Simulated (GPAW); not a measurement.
# Calculated records

```
Ballistic transport through a Pb chain with an H atom on top of one atom, from r
1.0
     9.00000    0.00000    0.00000
     0.00000    9.00000    0.00000
     0.00000    0.00000   37.70000
Pb H
13 1
Direct
  0.50000 0.50000 0.03846
  0.50000 0.50000 0.11538
  0.50000 0.50000 0.19231
  0.50000 0.50000 0.26923
  0.50000 0.50000 0.34615
  0.55837 0.50000 0.42371
  0.43650 0.50000 0.50000
  0.55837 0.50000 0.57629
  0.50000 0.50000 0.65385
  0.50000 0.50000 0.73077
  0.50000 0.50000 0.80769
  0.50000 0.50000 0.88462
  0.50000 0.50000 0.96154
  0.64961 0.50000 0.50000
# method: GPAW LCAO, PAW setups; Landauer transmission from Green's functions with principal layers (ASE), zero bias (and 2 further levels or steps)
# program: GPAW 26.7.0
# settings of one run: DZP basis, PBE, grid spacing 0.2 Å, smearing width 0.1 eV, energies (-2, 2, 0.025) eV, broadening 0.0001 eV, 1×1×2 SCF mesh, 13 k-points along the leads, period 8.7 Å, temperature 300 K, bias (0.1, 0.2, 0.5, 1, 1.5, 2) V
# cost: 7 runs, 17 min in all on 1 thread of Arm Neoverse V1, shared host (the runs of this entry)
# notes: The leads kept an estimated spacing and the cell its length, so the junction may be under some tension or compression. The geometry comes from the orbital basis, which tends to overbind, and kept the symmetry of the start, so a structure of lower symmetry may lie lower. The run had no spin polarisation, so a magnetic state, which chains and small molecules with open shells often have, wasn’t tested. Spin-orbit coupling is left out, which matters for the heavy atoms here. The currents use the zero-bias T(E) throughout, which holds only while the bias is small against the distance to the nearest feature.
# conductance: 2.14 G₀
# transmission at the Fermi level, mean of the spins: 2.14
# thermopower: about 0 (under 1.5 μV/K)
```

```
Ballistic transport through H2 in line between two Na chains, from relaxation to
1.0
     9.00000    0.00000    0.00000
     0.00000    9.00000    0.00000
     0.00000    0.00000   47.34140
Na H
14 2
Direct
  0.50000 0.50000 0.03485
  0.50000 0.50000 0.10456
  0.50000 0.50000 0.17427
  0.50000 0.50000 0.24397
  0.50000 0.50000 0.31368
  0.50000 0.50000 0.38339
  0.50000 0.50000 0.44518
  0.50000 0.50000 0.55482
  0.50000 0.50000 0.61661
  0.50000 0.50000 0.68632
  0.50000 0.50000 0.75603
  0.50000 0.50000 0.82573
  0.50000 0.50000 0.89544
  0.50000 0.50000 0.96515
  0.50000 0.50000 0.49153
  0.50000 0.50000 0.50847
# method: GPAW LCAO, PAW setups; Landauer transmission from Green's functions with principal layers (ASE), zero bias (and 2 further levels or steps)
# program: GPAW 26.7.0
# settings of one run: DZP basis, PBE, grid spacing 0.2 Å, smearing width 0.1 eV, energies (-2, 2, 0.025) eV, broadening 0.0001 eV, 1×1×2 SCF mesh, 9 k-points along the leads, period 13.2 Å, temperature 300 K, bias (0.1, 0.2, 0.5, 1, 1.5, 2) V
# cost: 7 runs, 17 min in all on 1 thread of Arm Neoverse V1, shared host (the runs of this entry)
# notes: The leads kept an estimated spacing and the cell its length, so the junction may be under some tension or compression. The geometry comes from the orbital basis, which tends to overbind, and kept the symmetry of the start, so a structure of lower symmetry may lie lower. The currents use the zero-bias T(E) throughout, which holds only while the bias is small against the distance to the nearest feature.
# conductance: 0.340 G₀
# transmission at the Fermi level, mean of the spins: 0.342
# thermopower: about 0 (under 1.5 μV/K)
# open channels of the lead there: 1
```

[Logs are printed without paths, hosts, clocks, repeated set-up lines and the standing remarks that a program may print on its own settings, such as how far it seeks lower states.]

[Hosts, paths, dates, database ids (printed as entryN), source tags and the programs' standing remarks are cut or masked in the printed files.]
